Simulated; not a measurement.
# Dielectric response of BaO (110) films

Wanted: ε of rocksalt BaO (110) by finite fields on slabs, and the band edges against the vacuum where run.

Program: an electronic-structure code. Level of theory: plane-wave DFT, PBE, built-in PAW, in the first sound run; inputs show where later runs differ. Results are calculated unless marked as measured.

### Step 1. The structure

The cell holds 10 atoms: 5 Ba and 5 O. Cell: a = 3.917 Å, b = 5.540 Å, c = 25.835 Å, α = 90.0°, β = 90.0°, γ = 90.0°. It derives from BaO (rocksalt BaO). Vacuum lies along c.

### Step 2. Relaxation, 10 atoms, units 5

The structure is relaxed first, because levels and dipoles at a surface follow the positions of the outer atoms.

input.yaml

```yaml
crystal:
  lattice:
    - [3.91737157, 0.0, 0.0]
    - [0.0, 5.54, 0.0]
    - [0.0, 0.0, 25.8347431355]
  atoms:
    - { symbol: Ba, position: [0.5, 0.5, 0.3483680853] }
    - { symbol: O, position: [0.5, 0.0, 0.3483680853] }
    - { symbol: Ba, position: [0.0, 0.0, 0.4241840426] }
    - { symbol: O, position: [0.0, 0.5, 0.4241840426] }
    - { symbol: Ba, position: [0.5, 0.5, 0.5] }
    - { symbol: O, position: [0.5, 0.0, 0.5] }
    - { symbol: Ba, position: [0.0, 0.0, 0.5758159574] }
    - { symbol: O, position: [0.0, 0.5, 0.5758159574] }
    - { symbol: Ba, position: [0.5, 0.5, 0.6516319147] }
    - { symbol: O, position: [0.5, 0.0, 0.6516319147] }
kpoints:
  mp_grid: { grid: [8, 6, 1] }
hamiltonian:
  xc: pbe
scf:
  occupations: { method: fixed }
  convergence: { dr2_threshold: 1.0e-09 }
efield:
  axis: 3
  dipole_correction: true
  ramp_position: 0.97
  ramp_width: 0.06
relax:
  f_tol: 0.003
  max_steps: 100
output:
  write_potential: true
  write_density: true
  volumetric_format: npy
```

Started as:

```console
> dft run input.yaml --threads 16 --pin off --max-ram 32768MiB --backend cpu --events-out ev --progress --plain --runs-dir out
```

Numbers of over 12 decimals in the logs are rounded to 6 here.

The log of the run:

```text
Engine: dft, aarch64-unknown-linux-gnu
Pseudopotentials: kind: paw
Pseudopotential: Ba, paw, valence charge 10, recommended cutoff 420 eV (normal), Ba.paw
Pseudopotential: O, paw, valence charge 6, recommended cutoff 420 eV (normal), O.paw
Functional definition: PBE
  parameter kappa = 0.804
  parameter beta = 0.066725
  exchange = pbe_x(kappa = kappa, mu = beta*pi^2/3)
  correlation = pbe_c(beta = beta)
Crystal: 10 atoms, lattice volume = 560.672 Å³
Basis set: ecut = 420 eV, 10997 PW (Γ), exchange–correlation on 54×80×360 points (8 copies of the dense FFT grid, shifted against one another)
Bands: 50, of which v1, the nominal top of the filled ones, is band 40 counted from 1 (39 counted from 0)
Symmetry: 4 space group operations
k-points: 20 of 48
Non-local potential: Ba, projectors of the file, l = 0: 3, l = 1: 2, l = 2: 2, l = 3: 2
Non-local potential: O, projectors of the file, l = 0: 2, l = 1: 2, l = 2: 1
PAW form: soft (Blöchl's): semilocal exchange-correlation on the pseudo side does not see the compensation charge
PAW one-centre angular grid: Ba, 194 points (default); XC on 64 Gauss nodes
PAW one-centre angular grid: O, 110 points (default); XC on 64 Gauss nodes
Initial density: superposition of atomic densities (neutral atoms: chi_scale 0, normalization atom), corrected by the library's trained network
Initial wavefunctions: pseudopotential atomic-orbital guess
Functional: x = pbe(κ = 0.804, μ = 0.219515), c = pbe(β = 0.066725)
SCF iter   1: F=—  HF=-32595.082506 eV  |F-HF|=—  |Δ(HF+E_count)|=         —  Δρ=1.98e-3  dr2=5.47e-2  ethr=1.77e-3  p=0.000 e·Å  D=2.18e-14 V/Å  ΔV_dip=-0.00 eV  dr2_dipole=1.03e-9  V_vac-E_F(+/−)=3.14/3.14 eV  ⟨swp⟩=7.0  Hψ=4814  notcnv=0  defer=159
efield: sawtooth ramp at fractional position 0.9700 (set: `efield.ramp_position`, or a place that a band, a saddle search or an elastic batch's reference lends), width 0.0600; the density the first Hamiltonian is built on has a dipole p = 0.000 e·Å; the dipole correction subtracts the counter field D = 2.18e-14 V/Å, which shifts the + side's vacuum level by -0.00 eV against the − side's; the planar-averaged density in the ramp window peaks in size at 5.7e-6 e/Å³
preconditioner: auto → Resta (q_TF=auto, 1.972 Å⁻¹)  ε∞=2.4  [insulator: Δε(μ)=1.606 eV  Ē_g=11.256 eV  n_scr=64 (ndim 8)  ℏωp=13.1 eV  f_vac=0.567  ε∞_Penn≈2.4  vacuum switching on, ρ_ref=9.2e-3 e/Å³]
SCF iter   2: F=—  HF=-32595.087635 eV  |F-HF|=—  |Δ(HF+E_count)|=   5.13e-3  Δρ=2.82e-3  dr2=4.36e-2  ethr=6.83e-5  p=0.000 e·Å  D=6.07e-6 V/Å  ΔV_dip=-0.00 eV  dr2_dipole=2.00e-9  V_vac-E_F(+/−)=3.01/3.01 eV  ⟨swp⟩=4.4  Hψ=2232  notcnv=0  defer=159
density mixer auto → msr1: gapped (density of states about μ 0.17 of a free-electron gas's, 64 screened modes)
SCF iter   3: F=—  HF=-32595.081101 eV  |F-HF|=—  |Δ(HF+E_count)|=   6.53e-3  Δρ=4.00e-4  dr2=2.03e-3  ethr=5.45e-5  p=0.000 e·Å  D=1.97e-6 V/Å  ΔV_dip=-0.00 eV  dr2_dipole=1.08e-10  V_vac-E_F(+/−)=3.08/3.08 eV  ⟨swp⟩=2.4  Hψ=1635  notcnv=0  defer=160
SCF iter   4: F=—  HF=-32595.082364 eV  |F-HF|=—  |Δ(HF+E_count)|=   1.26e-3  Δρ=2.10e-4  dr2=3.90e-4  ethr=2.54e-6  p=-0.000 e·Å  D=-1.70e-6 V/Å  ΔV_dip=0.00 eV  dr2_dipole=3.94e-11  V_vac-E_F(+/−)=3.05/3.05 eV  ⟨swp⟩=3.8  Hψ=1513  notcnv=0  defer=161
SCF iter   5: F=—  HF=-32595.082522 eV  |F-HF|=—  |Δ(HF+E_count)|=   1.58e-4  Δρ=1.59e-4  dr2=1.43e-4  ethr=4.88e-7  p=-0.000 e·Å  D=-8.94e-7 V/Å  ΔV_dip=0.00 eV  dr2_dipole=3.48e-11  V_vac-E_F(+/−)=3.04/3.04 eV  ⟨swp⟩=2.9  Hψ=1662  notcnv=0  defer=160
SCF iter   6: F=—  HF=-32595.082511 eV  |F-HF|=—  |Δ(HF+E_count)|=   1.09e-5  Δρ=4.08e-5  dr2=8.25e-6  ethr=1.79e-7  p=-0.000 e·Å  D=-2.67e-7 V/Å  ΔV_dip=0.00 eV  dr2_dipole=2.33e-13  V_vac-E_F(+/−)=3.04/3.04 eV  ⟨swp⟩=2.2  Hψ=1620  notcnv=0  defer=157
SCF iter   7: F=—  HF=-32595.082518 eV  |F-HF|=—  |Δ(HF+E_count)|=   6.56e-6  Δρ=1.08e-5  dr2=8.20e-7  ethr=1.03e-8  p=-0.000 e·Å  D=-4.35e-7 V/Å  ΔV_dip=0.00 eV  dr2_dipole=1.16e-11  V_vac-E_F(+/−)=3.04/3.04 eV  ⟨swp⟩=2.4  Hψ=1588  notcnv=0  defer=148
SCF iter   8: F=—  HF=-32595.082557 eV  |F-HF|=—  |Δ(HF+E_count)|=   3.88e-5  Δρ=8.14e-6  dr2=3.62e-7  ethr=1.02e-9  p=0.000 e·Å  D=1.97e-7 V/Å  ΔV_dip=-0.00 eV  dr2_dipole=5.76e-12  V_vac-E_F(+/−)=3.04/3.04 eV  ⟨swp⟩=2.1  Hψ=1680  notcnv=0  defer=140
SCF iter   9: F=—  HF=-32595.082557 eV  |F-HF|=—  |Δ(HF+E_count)|=   5.88e-8  Δρ=1.93e-6  dr2=1.89e-8  ethr=4.52e-10  p=-0.000 e·Å  D=-3.55e-8 V/Å  ΔV_dip=0.00 eV  dr2_dipole=6.35e-13  V_vac-E_F(+/−)=3.04/3.04 eV  ⟨swp⟩=2.0  Hψ=1485  notcnv=0  defer=141
SCF iter  10: F=—  HF=-32595.082557 eV  |F-HF|=—  |Δ(HF+E_count)|=   5.61e-9  Δρ=4.78e-7  dr2=1.25e-9  ethr=2.36e-11  p=0.000 e·Å  D=6.57e-8 V/Å  ΔV_dip=-0.00 eV  dr2_dipole=9.90e-13  V_vac-E_F(+/−)=3.04/3.04 eV  ⟨swp⟩=2.0  Hψ=1493  notcnv=0  defer=141
SCF iter  11: F=—  HF=-32595.082557 eV  |F-HF|=—  |Δ(HF+E_count)|=   1.54e-9  Δρ=5.44e-7  dr2=1.75e-9  ethr=1.25e-12  p=-0.000 e·Å  D=-2.46e-7 V/Å  ΔV_dip=0.00 eV  dr2_dipole=1.36e-11  V_vac-E_F(+/−)=3.04/3.04 eV  ⟨swp⟩=9.1  Hψ=6065  notcnv=0
SCF iter  12: F=-32595.082557 eV  HF=-32595.082557 eV  |F-HF|=1.09e-11  |Δ(HF+E_count)|=  1.93e-10  Δρ=9.86e-8  dr2=5.61e-11  ethr=1.25e-12  p=0.000 e·Å  D=5.08e-8 V/Å  ΔV_dip=-0.00 eV  dr2_dipole=1.80e-13  V_vac-E_F(+/−)=3.04/3.04 eV  ⟨swp⟩=7.5  Hψ=6009  notcnv=0
SCF 1 converged in 12 iterations: F = -32595.082557 eV  dr2 = 5.61e-11
  greatest PAW one-centre occupation: 0.955 electrons in one spin orbital (limit 2), on the Ba atom at site 2 (counted from 0), in its partial waves of l = 0
relax step   1: F+E_penalty+E_count = -32595.08255672 eV  Δ(F+E_penalty+E_count) = +0.000e0 eV  max|allowed force component| = 1.029e0 eV/Å  Δτ_max = 0.0000 Å  (12 SCF iters, accepted)
Initial density: handed on by an earlier stage of this run
Initial wavefunctions: those handed on with the density
iter 1 solved again at ethr=1.32e-3 eV; its pass at ethr=3.10e-3 eV (dr2=1.05e0 eV) is discarded
SCF iter   1: F=—  HF=-32595.887775 eV  |F-HF|=—  |Δ(HF+E_count)|=         —  Δρ=8.58e-3  dr2=1.05e0  ethr=1.32e-3  p=0.000 e·Å  D=5.08e-8 V/Å  ΔV_dip=-0.00 eV  dr2_dipole=1.39e-14  V_vac-E_F(+/−)=3.29/3.29 eV  ⟨swp⟩=1.0  Hψ=4271  notcnv=0  defer=113
[...]
relax step   6: F+E_penalty+E_count = -32595.59140312 eV  Δ(F+E_penalty+E_count) = -2.174e-4 eV  max|allowed force component| = 1.100e-2 eV/Å  Δτ_max = 0.0124 Å  (9 SCF iters, accepted)
SCF iter   1: F=—  HF=-32595.591512 eV  |F-HF|=—  |Δ(HF+E_count)|=         —  Δρ=1.43e-4  dr2=3.58e-4  ethr=3.63e-6  p=-0.000 e·Å  D=-1.67e-7 V/Å  ΔV_dip=0.00 eV  dr2_dipole=8.11e-12  V_vac-E_F(+/−)=2.60/2.60 eV  ⟨swp⟩=3.4  Hψ=1714  notcnv=0  defer=160
efield: sawtooth ramp at fractional position 0.9700 (set: `efield.ramp_position`, or a place that a band, a saddle search or an elastic batch's reference lends), width 0.0600; the density the first Hamiltonian is built on has a dipole p = -0.000 e·Å; the dipole correction subtracts the counter field D = -1.67e-7 V/Å, which shifts the + side's vacuum level by +0.00 eV against the − side's; the planar-averaged density in the ramp window peaks in size at 2.6e-7 e/Å³
preconditioner: auto → Resta (q_TF=auto, 1.972 Å⁻¹)  ε∞=2.4  [insulator: Δε(μ)=1.374 eV  Ē_g=10.987 eV  n_scr=64 (ndim 8)  ℏωp=13.1 eV  f_vac=0.574  ε∞_Penn≈2.4  vacuum switching on, ρ_ref=8.8e-3 e/Å³]
SCF iter   2: F=—  HF=-32595.591435 eV  |F-HF|=—  |Δ(HF+E_count)|=   7.70e-5  Δρ=7.54e-5  dr2=4.56e-5  ethr=4.47e-7  p=0.000 e·Å  D=3.22e-7 V/Å  ΔV_dip=-0.00 eV  dr2_dipole=4.84e-13  V_vac-E_F(+/−)=2.60/2.60 eV  ⟨swp⟩=2.0  Hψ=1284  notcnv=0  defer=156  κ⁻¹=1.0e0(r=1)
density mixer auto → broyden: gapped, where msr1 would fit the directions that read negative (density of states about μ 0.16 of a free-electron gas's, 64 screened modes)
SCF iter   3: F=—  HF=-32595.591426 eV  |F-HF|=—  |Δ(HF+E_count)|=   8.87e-6  Δρ=5.38e-5  dr2=1.72e-5  ethr=5.70e-8  p=0.000 e·Å  D=1.78e-7 V/Å  ΔV_dip=-0.00 eV  dr2_dipole=4.34e-16  V_vac-E_F(+/−)=2.60/2.60 eV  ⟨swp⟩=2.0  Hψ=1471  notcnv=0  defer=66  κ⁻¹=2.0e-1(r=2)
SCF iter   4: F=—  HF=-32595.591423 eV  |F-HF|=—  |Δ(HF+E_count)|=   2.32e-6  Δρ=1.59e-5  dr2=1.77e-6  ethr=2.15e-8  p=0.000 e·Å  D=1.56e-7 V/Å  ΔV_dip=-0.00 eV  dr2_dipole=1.58e-15  V_vac-E_F(+/−)=2.60/2.60 eV  ⟨swp⟩=2.0  Hψ=1466  notcnv=0  defer=66  κ⁻¹=9.1e-3(r=3)
SCF iter   5: F=—  HF=-32595.591460 eV  |F-HF|=—  |Δ(HF+E_count)|=   3.66e-5  Δρ=4.58e-6  dr2=1.11e-7  ethr=2.21e-9  p=0.000 e·Å  D=1.64e-7 V/Å  ΔV_dip=-0.00 eV  dr2_dipole=4.69e-15  V_vac-E_F(+/−)=2.60/2.60 eV  ⟨swp⟩=2.5  Hψ=1679  notcnv=0  defer=66  κ⁻¹=3.0e-4(r=4)
SCF iter   6: F=—  HF=-32595.591460 eV  |F-HF|=—  |Δ(HF+E_count)|=   4.57e-8  Δρ=1.86e-6  dr2=2.43e-8  ethr=1.39e-10  p=0.000 e·Å  D=1.84e-7 V/Å  ΔV_dip=-0.00 eV  dr2_dipole=1.73e-14  V_vac-E_F(+/−)=2.60/2.60 eV  ⟨swp⟩=2.0  Hψ=1553  notcnv=0  defer=66  κ⁻¹=7.7e-5(r=5)
SCF iter   7: F=—  HF=-32595.591460 eV  |F-HF|=—  |Δ(HF+E_count)|=  8.37e-10  Δρ=6.86e-7  dr2=3.01e-9  ethr=3.04e-11  p=0.000 e·Å  D=1.72e-7 V/Å  ΔV_dip=-0.00 eV  dr2_dipole=1.44e-16  V_vac-E_F(+/−)=2.60/2.60 eV  ⟨swp⟩=2.0  Hψ=1575  notcnv=0  defer=66  κ⁻¹=7.5e-6(r=6)
SCF iter   8: F=—  HF=-32595.591460 eV  |F-HF|=—  |Δ(HF+E_count)|=   1.41e-9  Δρ=3.20e-7  dr2=1.52e-9  ethr=1.25e-12  p=0.000 e·Å  D=1.72e-7 V/Å  ΔV_dip=-0.00 eV  dr2_dipole=2.57e-15  V_vac-E_F(+/−)=2.60/2.60 eV  ⟨swp⟩=7.8  Hψ=5884  notcnv=0  κ⁻¹=9.7e-7(r=7)
SCF iter   9: F=-32595.591460 eV  HF=-32595.591460 eV  |F-HF|=9.82e-11  |Δ(HF+E_count)|=  1.31e-10  Δρ=7.24e-8  dr2=2.63e-11  ethr=1.25e-12  p=0.000 e·Å  D=1.80e-7 V/Å  ΔV_dip=-0.00 eV  dr2_dipole=2.08e-16  V_vac-E_F(+/−)=2.60/2.60 eV  ⟨swp⟩=7.0  Hψ=5235  notcnv=0
SCF 7 converged in 9 iterations: F = -32595.591460 eV  dr2 = 2.63e-11
relax step   7: F+E_penalty+E_count = -32595.59146013 eV  Δ(F+E_penalty+E_count) = -5.700e-5 eV  max|allowed force component| = 5.039e-4 eV/Å  Δτ_max = 0.0040 Å  (9 SCF iters, accepted)
NSCF: frozen V_eff on 20 k-points
the band table was solved once a step of the walk had ended and its energy, with any forces and stress, was formed, with the checks that follow a solve (5860 applications of the Hamiltonian). They found nothing against the state; the energy, forces and stress were not computed again (output.eigenvalues in the input reference)
WARN: The output density's exchange-correlation potential varies sharply where the density is thin. Do not read a vacuum level from v_tot or v_xc, or from such a field of the output density. On a cell that repeats whose density bears no net charge and no dipole along the vacuum's axis use v_es (v_loc + v_h of the components); under efield.dipole_correction with no amplitude use v_es + v_field, which holds any externa [...]
SCF converged after 9 iterations
Stability not checked: this state was not tested for a lower state beside it, because the mixer in use, unlike msr1, does not test its closes by its own steps (another_mixer; see scf.mixing.algorithm and scf.lower_state_search)
Free energy (F): -32595.591460 eV
Harris-Foulkes:  -32595.591460 eV  (|F-HF|=9.82e-11)
Internal energy: -32595.591460 eV  (E = F + TS)
E sigma→0 (E₀):  -32595.591460 eV
Fermi energy:    1.808940 eV
Dipole field:    D = 0.000000 V/Å  (p = 0.000001 e·Å, saw-weighted, corrected)
Work function:   Φ+ = 2.5967 eV   Φ− = 2.5966 eV
Levels:          The Fermi level and band energies are counted from a zero that moves with the ramp; work functions are not
--- Per-component energies (eV) ---
  E_band       = -659.730738
  E_kinetic    = 1719.938026
  E_local      = -48171.214855  (includes V_loc(G=0)·N_el)
  E_nonlocal   = 525.428559
  E_hartree    = 23389.600419
  E_xc         = -1217.330615
  E_vxc        = -1159.199970  (∫ρ·V_xc dr)
  E_paw        = -26916.804572  (= ΣΔE_a)
  E_vpaw       = -353.895298  (= ΣTr[D̂ρ^β])
  E_aug_tail   = 0.011857  (compensation charges beyond the density's cutoff)
  E_efield     = 0.000000  (sawtooth field / dipole correction)
  E_vefield    = -0.000000  (∫n·V_field dr)
  E_ewald      = 18074.779721
  E_smearing   = -0.000000  (= −TS)
  E_closure    = -0.000000  (closes the sum)
  Σ components = -32595.591460   (vs F -32595.591460, Δ=0.00e0)
--- Forces (eV/Å), atoms counted from 1 ---
  atom   1  Ba     0.00000000    -0.00000000    -0.00040238
  atom   2  O      0.00000000    -0.00000000    -0.00018995
  atom   3  Ba     0.00000000     0.00000000     0.00005672
  atom   4  O      0.00000000    -0.00000000    -0.00050110
  atom   5  Ba     0.00000000    -0.00000000    -0.00000438
  atom   6  O      0.00000000     0.00000000     0.00000188
  atom   7  Ba     0.00000000    -0.00000000    -0.00005893
  atom   8  O      0.00000000     0.00000000     0.00050394
  atom   9  Ba     0.00000000     0.00000000     0.00040291
  atom  10  O      0.00000000     0.00000000     0.00019140
  max |Σ_I F_I| component: 1.00e-7 eV/Å
--- Band table (eV; the first three rows and the last of 20) ---
  k-point 0: bands = [... 36 lower, 1.3733, 1.4706, 1.5096, 1.7176, 3.1886, 3.3255, 3.5738, 4.4486, ... 6 higher]
  k-point 1: bands = [... 36 lower, 1.2338, 1.2943, 1.4013, 1.6927, 3.3116, 3.4373, 3.6302, 4.5817, ... 6 higher]
  k-point 2: bands = [... 36 lower, 0.8194, 1.2415, 1.3194, 1.6444, 3.5990, 3.7197, 3.7500, 4.7592, ... 6 higher]
  k-point 19: bands = [... 36 lower, 1.1668, 1.4203, 1.5887, 1.6837, 4.9448, 5.0066, 5.3839, 5.5878, ... 6 higher]
--- Relaxed structure (7 steps of the walk, 6 accepted, 0 SCFs on fresh bases) ---
  F+E_penalty+E_count = -32595.59146013 eV   max|allowed force component| = 5.039e-4 eV/Å
  atoms:
    - { symbol: Ba, position: [0.500000, 0.500000, 0.350024] }
    - { symbol: O, position: [0.500000, 2.3554604165425325e-18, 0.357467] }
    - { symbol: Ba, position: [0.0, -9.13325214494047e-19, 0.420656] }
    - { symbol: O, position: [0.0, 0.500000, 0.416152] }
    - { symbol: Ba, position: [0.500000, 0.500000, 0.500000] }
    - { symbol: O, position: [0.500000, 0, 0.500000] }
    - { symbol: Ba, position: [0.0, 9.133246571749205e-19, 0.579344] }
    - { symbol: O, position: [0.0, 0.500000, 0.583848] }
    - { symbol: Ba, position: [0.500000, 0.500000, 0.649976] }
    - { symbol: O, position: [0.500000, -2.355461799579937e-18, 0.642533] }
```

It took 39 s on 16 threads of Arm Neoverse V1, shared host; peak memory 2.4 GiB.

Step by step:

```tsv
step	energy less that of the first step (eV)	largest force component (eV/Å)
1	0.0000	1.0294
2	-0.4365	0.5886
3	-0.3721	0.7555
4	-0.5055	0.1496
5	-0.5086	0.0242
6	-0.5088	0.0110
7	-0.5089	0.0005
```

Relaxation step 3 was tried and not accepted.

Forces are held to the 4 operations that the run works with; a distortion that breaks them can't arise in this run.

The atoms that moved most (Å):

```tsv
atom	dx	dy	dz	length
O10	0.000	0.000	-0.235	0.235
O2	0.000	0.000	0.235	0.235
O4	0.000	0.000	-0.208	0.208
O8	0.000	0.000	0.208	0.208
Ba3	0.000	0.000	-0.091	0.091
Ba7	0.000	0.000	0.091	0.091
Ba9	0.000	0.000	-0.043	0.043
Ba1	0.000	0.000	0.043	0.043
```

Final coordinates:

```cif
data_structure
_symmetry_space_group_name_H-M 'P 1'
_symmetry_Int_Tables_number 1
_cell_length_a 3.9174
_cell_length_b 5.5400
_cell_length_c 25.8347
_cell_angle_alpha 90.000
_cell_angle_beta 90.000
_cell_angle_gamma 90.000
_cell_volume 560.67
loop_
_atom_site_label
_atom_site_type_symbol
_atom_site_fract_x
_atom_site_fract_y
_atom_site_fract_z
_atom_site_occupancy
Ba1 Ba 0.50000 0.50000 0.35002 1
O2 O 0.50000 0.00000 0.35747 1
Ba3 Ba 0.00000 0.00000 0.42066 1
O4 O 0.00000 0.50000 0.41615 1
Ba5 Ba 0.50000 0.50000 0.50000 1
O6 O 0.50000 0.00000 0.50000 1
Ba7 Ba 0.00000 0.00000 0.57934 1
O8 O 0.00000 0.50000 0.58385 1
Ba9 Ba 0.50000 0.50000 0.64998 1
O10 O 0.50000 0.00000 0.64253 1
```

Numbers from this step:

| Quantity | Value |
| --- | --- |
| gap on the k-mesh | 1.380 eV |
| dipole along the normal | 5.21e-7 e·Å |
| ionisation energy, upper face | 2.597 eV |
| electron affinity, upper face | 1.217 eV |

Running mean over 1.959 Å of the planar mean; the ramp of the sawtooth is left out. Table of electron's electrostatic potential energy less the highest filled level by z:

z (Å), electron's electrostatic potential energy less the highest filled level (eV) and a bar from the least value:
```
        4       2.60 ##############################
        5       2.59 ##############################
        6       2.57 ##############################
        7       2.33 #############################
        8      -0.25 ###################
        9      -3.91 #####
       10      -5.10 
       11      -4.13 ####
       12      -3.78 #####
       13      -4.29 ###
       14      -3.73 #####
       15      -4.25 ###
       16      -5.05 
       17      -3.59 ######
       18       0.46 ######################
       19       2.42 #############################
       20       2.58 ##############################
       21       2.59 ##############################
       22       2.60 ##############################
```

The relaxation took 7 steps and lowered the energy by 0.51 eV; the largest force on the free atoms ends at 5.0e-4 eV/Å.

The gap is 1.38 eV, with the valence edge 2.60 eV and the conduction edge 1.22 eV under the upper vacuum level.

[end of part 1 of 7]

[Logs are printed without paths, hosts, clocks, repeated set-up lines and the standing remarks that a program may print on its own settings, such as how far it seeks lower states.]

[Hosts, paths, dates, database ids (printed as entryN), source tags and the programs' standing remarks are cut or masked in the printed files.]

[Maps of the electrostatic potential energy from the program leave out the sawtooth potential of an applied field or a dipole correction, so their vacuum need not be flat; planar profiles and work functions include it.]
